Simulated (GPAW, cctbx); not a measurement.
# How far are the atoms of Ca3TlN from free atoms?

Question: by how much does bonding change the X-ray structure factors of Ca3TlN, and what does a routine refinement make of it?

The structure was built from the perovskite structure type, with a starting volume within about 10 % of a database entry's, and then relaxed; it need not be the stable form. All numbers below are calculated.

## 1. Find the equilibrium geometry

The density hangs on the geometry, so cell and atoms are relaxed first, with the symmetry held. The cutoff is set higher than for the density because stress converges slowly with plane waves.

Settings: GPAW 26.7.0, PBE, 900 eV, 4×4×4 k-points, Fermi–Dirac width 0.1 eV, BFGS to 0.03 eV/Å.

```text
cell
1.0
     5.127038177    0.000000000    0.000000000
     0.000000000    5.127038177    0.000000000
     0.000000000    0.000000000    5.127038177
Tl N Ca
1 1 3
Direct
0.000000000 0.000000000 0.000000000
0.500000000 0.500000000 0.500000000
0.000000000 0.500000000 0.500000000
0.500000000 0.000000000 0.500000000
0.500000000 0.500000000 0.000000000
```

```console
$ OMP_NUM_THREADS=1 mpirun -n 4 gpaw python run.py > gpaw.log
```

```text
BFGS:    0      -20.134495        0.658563
BFGS:    1      -20.152541        0.626214
BFGS:    2      -20.306858        0.047542
BFGS:    3      -20.307497        0.005181
cell  4.9539 4.9539 4.9539  90.00 90.00 90.00
volume 121.577 A^3, largest force 0.000 eV/A, largest stress 0.03 GPa
```

After 3 steps the volume has changed by -9.8 % and the energy by -0.173 eV; the largest stress left is 0.03 GPa. It took 61 s on 4 cores of Arm Neoverse V1 (shared host), peak memory 0.97 GiB.

Relaxed structure: Pm-3m (no. 221), a = 4.9539 Å, b = 4.9539 Å, c = 4.9539 Å, α = 90.00°, β = 90.00°, γ = 90.00°.

| atom | mult. | x | y | z |
| --- | --- | --- | --- | --- |
| Tl1 | 1 | 0 | 0 | 0 |
| Ca1 | 3 | 0 | 1/2 | 1/2 |
| N1 | 1 | 1/2 | 1/2 | 1/2 |

## 2. Density and charge transfer

X-rays see the whole electron density, so the PAW density is rebuilt with its core regions. Subtracting spherical free atoms from the same code cancels the cores and leaves the deformation density Δρ, the part due to bonding.

Settings: PBE, 550 eV, 5×5×5 k-points, Fermi–Dirac width 0.1 eV; primitive cell of 5 atoms.

```console
$ OMP_NUM_THREADS=1 mpirun -n 4 gpaw python run.py > gpaw.log
```

```text
|iter:   1|       0s |  -23.151711 | +0.27 |       |
|iter:   2|       1s |  -22.145475 | -1.19 | -1.14 |
|iter:   3|       2s |  -19.989189 | -0.36 | -1.20 |
...
|iter:   9|       7s |  -19.860869c| -5.94 | -3.82 |
|iter:  10|       8s |  -19.860864c| -6.41 | -4.03c|
|iter:  11|       9s |  -19.860865c| -7.76c| -5.03c|
```

```text
grid (54, 54, 54)  electrons 148.000  moved by bonding 1.147 e
deformation density beyond 0.5 A of the nuclei: max 0.107, min -0.043 e/A^3
atom        x       y       z   Voronoi charge  moment
Tl1    0.0000  0.0000  0.0000     -0.065       0.00
Ca2    0.0000  0.5000  0.5000      0.231       0.00
Ca3    0.5000  0.0000  0.5000      0.231       0.00
Ca4    0.5000  0.5000  0.0000      0.231       0.00
N 5    0.5000  0.5000  0.5000     -0.629       0.00
mean inner potential of superposed free atoms 16.851 V
total magnetic moment 0.000 muB
```

Deformation density in a plane through the shortest contact of the Ca atom at the origin, in 0.01 e/Å³ (clipped at ±99); x from -1.6 to 4.1 Å, y from 2.4 down to -2.4 Å:

```text
  0   1   1   1   0   0   1   1   0  -1  -2  -2  -2   0   1   1
 -1   0   0   1   1   1   1   0  -1  -2  -3  -3  -2  -2  -1   0
 -1  -1  -1  -1   0   0  -1  -1  -1  -1  -1  -1  -1  -1  -1  -1
  0  -1  -2  -2  -1  -1  -2  -2  -1   2   3   4   2   1  -1  -2
  4   0  -2  -1   3   1  -2  -1   2   7  10  10   9   4   1  -2
  9   3   0   4   .   0   2   1   6  10  10   .   9   9   3   0
 10   4   3   8   .   .   7   3   8   9   .   .  10  10   4   3
  9   3   0   4   .   0   2   1   6  10  10   .   9   9   3   0
  4   0  -2  -1   3   1  -2  -1   2   7  10  10   9   4   1  -2
  0  -1  -2  -2  -1  -1  -2  -2  -1   2   3   4   2   1  -1  -2
 -1  -1  -1  -1   0   0  -1  -1  -1  -1  -1  -1  -1  -1  -1  -1
 -1   0   0   1   1   1   1   0  -1  -2  -3  -3  -2  -2  -1   0
  0   1   1   1   0   0   1   1   0  -1  -2  -2  -2   0   1   1
```

Atoms in or within 0.15 Å of the plane: Ca (0.0, 0.0), N (2.5, 0.0) Å. Dots mark points within about 0.45 Å of a nucleus; large values next to them are atomic features.

N gains most (-0.63 e) and Ca loses most (+0.23 e), as electronegativity suggests. Such charges fall far short of formal ones, since overlapping free atoms already put density on their neighbours. Along the shortest contact from the Ca atom at the map's origin, Ca–N at 2.48 Å, Δρ is +0.04 e/Å³ at the midpoint and highest, +0.10, 1.92 Å from Ca (points within 0.5 Å of a nucleus left out): little sits at the middle, as in a polar contact, whose build-up shifts to the more electronegative atom. Point values carry grid noise of about 0.01 e/Å³. The run needed 11 iterations, 15 s.

## 3. From the density to structure factors

The Fourier components of Δρ, added to those of the free atoms, give the static X-ray structure factors; the Mott–Bethe relation turns them into the Fourier components V of the potential that fast electrons feel.

```text
static structure factors of the conventional cell: F in electrons, V (Mott-Bethe) in volts
   h  k  l      d  |F| table  |F| free   |F| DFT   change   |V| free  |V| DFT  change %
   0  1  0  4.9539    53.237    53.171    52.666   -0.506     0.767    1.234     61.0
   0  1  1  3.5029    63.060    62.981    63.393    0.412     2.322    2.131     -8.2
   1  1  1  2.8601   110.938   110.959   110.659   -0.300     7.106    7.199      1.3
   0  2  0  2.4770   115.968   115.923   116.305    0.382     7.420    7.331     -1.2
   0  2  1  2.2155    48.978    48.956    48.638   -0.319     0.933    0.992      6.3
   1  2  1  2.0224    55.851    55.809    55.667   -0.142     1.880    1.902      1.2
   0  2  2  1.7515   101.616   101.602   101.642    0.040     5.366    5.362     -0.1
   1  2  2  1.6513    45.928    45.884    45.933    0.049     0.834    0.829     -0.6
   0  3  0  1.6513    45.928    45.884    45.934    0.050     0.834    0.829     -0.6
   0  3  1  1.5666    51.325    51.282    51.215   -0.068     1.547    1.553      0.4
   1  3  1  1.4937    88.307    88.306    88.395    0.089     3.843    3.836     -0.2
   2  2  2  1.4301    91.956    91.967    91.910   -0.057     4.320    4.325      0.1
   0  3  2  1.3740    43.484    43.429    43.513    0.084     0.752    0.746     -0.8
   1  3  2  1.3240    48.016    47.972    47.961   -0.011     1.324    1.324      0.1
```

The largest X-ray change is -0.51 e on 010, 1.0 % of |F|. For electrons V goes as (Z − F)/g², so a change of F counts against Z − F, which is small at low angle and wherever the atoms' terms cancel: |V| of 010 moves by +61.0 % (0.77 to 1.23 V) against -1.0 % in |F|. The last three rows change by 0.08 e or less, against 0.51 e at the top: the effect is concentrated at low angle. The tabulated Hartree–Fock atoms differ from the free DFT atoms by up to 0.08 e, so the choice of reference atom matters too.

## 4. Refining ordinary atoms against data with bonding

Routine crystallography fits spherical atoms. To see the bias, intensities are simulated from tabulated atoms plus the DFT change ΔF, so that bonding alone can misfit (4066 reflections of the full sphere, merged to the counts below, to 0.5 Å, 0.5 % proportional noise plus counting noise, assumed isotropic U as listed, Δρ smeared by the mean U) and refined with cctbx over different ranges.

| range | data | R1 | GooF | U Tl1 (true 0.0022) | U Ca1 (true 0.0038) | U N1 (true 0.005) | largest shift (Å) | Δρ max, min (e/Å³) |
| --- | --- | --- | --- | --- | --- | --- | --- | --- |
| all data | 137 | 0.0015 | 1.28 | 0.0022 | 0.0038 | 0.0049 | 0.0000 | 0.17, -0.15 |
| low resolution, d > 0.84 | 38 | 0.0019 | 1.89 | 0.0021 | 0.0038 | 0.0052 | 0.0000 | 0.13, -0.06 |
| high order, d < 0.75 | 87 | 0.0012 | 0.92 | 0.0022 | 0.0038 | 0.0049 | 0.0000 | 0.08, -0.07 |
| occupancies free, d > 0.7 | 60 | 0.0016 | 1.45 | 0.0022 | 0.0040 | 0.0063 | 0.0000 | 0.09, -0.07 |

With all data GooF is 1.28, diluted by the many high-angle data; the misfit shows at low resolution; the top residual peak, near noise level, lies 0.49 Å from Ca and 1.99 Å from N. No U is off by more than 3 s.u. at low resolution. Symmetry fixes every coordinate, so the shifts are zero by construction. With Tl1 held at 1 and the scale free, the other occupancies refine to Ca1 1.004(0.002) and N1 1.030(0.009), on sites that are all full: they absorb part of the misfit, and only ratios to the fixed site mean anything.

## 5. Answer

Bonding moves 1.15 e in the primitive cell of Ca3TlN and changes the structure factors of the conventional cell in the table above by at most 0.51 e (010, 1.0 %). The shortest bond, Ca–N, has Δρ = +0.04 e/Å³ at its midpoint, low for a shared bond; with the charge transfer this is a polar contact. With all data GooF is 1.28, diluted by the many high-angle data. Limits: static density, frozen cores, no spin–orbit coupling.

[Outputs are excerpts: Python notices, other lines and further rows are left out; steps that failed or that the build refused (PBEsol, TPSS) are not shown.]

[Logs are printed without paths, hosts, clocks, repeated set-up lines and the standing remarks that a program may print on its own settings, such as how far it seeks lower states.]
